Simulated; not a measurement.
Entries from a set of simulations; values are calculated unless marked as measured.

```json
{"subject": "SrLa2, from a guessed structure to a relaxed one", "lattice_ang": [[0.0, 2.7182, 8.5445], [2.7114, 0.0, 8.5445], [2.7114, 2.7182, 0.0]], "atoms": [["La", 0.6784, 0.6784, 0.3216], ["La", 0.3216, 0.3216, 0.6784], ["Sr", 0.0, 0.0, 1.0]], "method": "DFT, PBE, plane-wave PAW, files of the set soft_1, scalar-relativistic, no spin, cell and ions relaxed at zero pressure; PAW set soft_1", "program": "unnamed code", "settings": "cutoff 420 eV, 7×7×7 k-mesh, Fermi-Dirac occupations, smearing width 0.05 eV, PAW set soft 1", "cost": "1 run, 41 s in all on 4 threads of Arm Neoverse V2, shared host (the runs of this entry)", "notes": "Spin-orbit coupling is left out, which can matter for elements this heavy.", "results": {"space_group_relaxed": "Fmmm", "conventional_cell": "a = 5.423, b = 5.436, c = 17.089 Å; α = 90.0°, β = 90.0°, γ = 90.0°", "volume_per_atom": "41.98 Å³ (guess 44.12)"}}
```

```json
{"subject": "A hypothetical structure for Si3PtW", "lattice_ang": [[-2.0111, 2.0111, 5.0457], [2.0111, -2.0111, 5.0457], [2.0111, 2.0111, -5.0457]], "atoms": [["Pt", 0.6543, 0.6543, 0.0], ["W", 0.9467, 0.9467, 1.0], ["Si", 0.793, 0.293, 0.5], ["Si", 0.293, 0.793, 0.5], ["Si", 0.4288, 0.4288, 0.0]], "method": "DFT, PBE, plane-wave PAW, files of the set soft_1, scalar-relativistic, no spin, cell and ions relaxed at zero pressure; PAW set soft_1", "program": "unnamed code", "settings": "cutoff 420 eV, 9×9×9 k-mesh, Fermi-Dirac occupations, smearing width 0.05 eV, PAW set soft 1", "cost": "1 run, 31 s in all on 4 threads of Arm Neoverse V2, shared host (the runs of this entry)", "notes": "Spin-orbit coupling is left out, which can matter for elements this heavy. The runs have no spin, and magnetism wasn’t tested.", "results": {"space_group_relaxed": "I4mm", "conventional_cell": "a = 4.022, b = 4.022, c = 10.091 Å; α = 90.0°, β = 90.0°, γ = 90.0°", "volume_per_atom": "16.33 Å³ (guess 15.54)"}}
```

[Logs are printed without paths, hosts, clocks, repeated set-up lines and the standing remarks that a program may print on its own settings, such as how far it seeks lower states.]

[Hosts, paths, dates, database ids (printed as entryN), source tags and the programs' standing remarks are cut or masked in the printed files.]
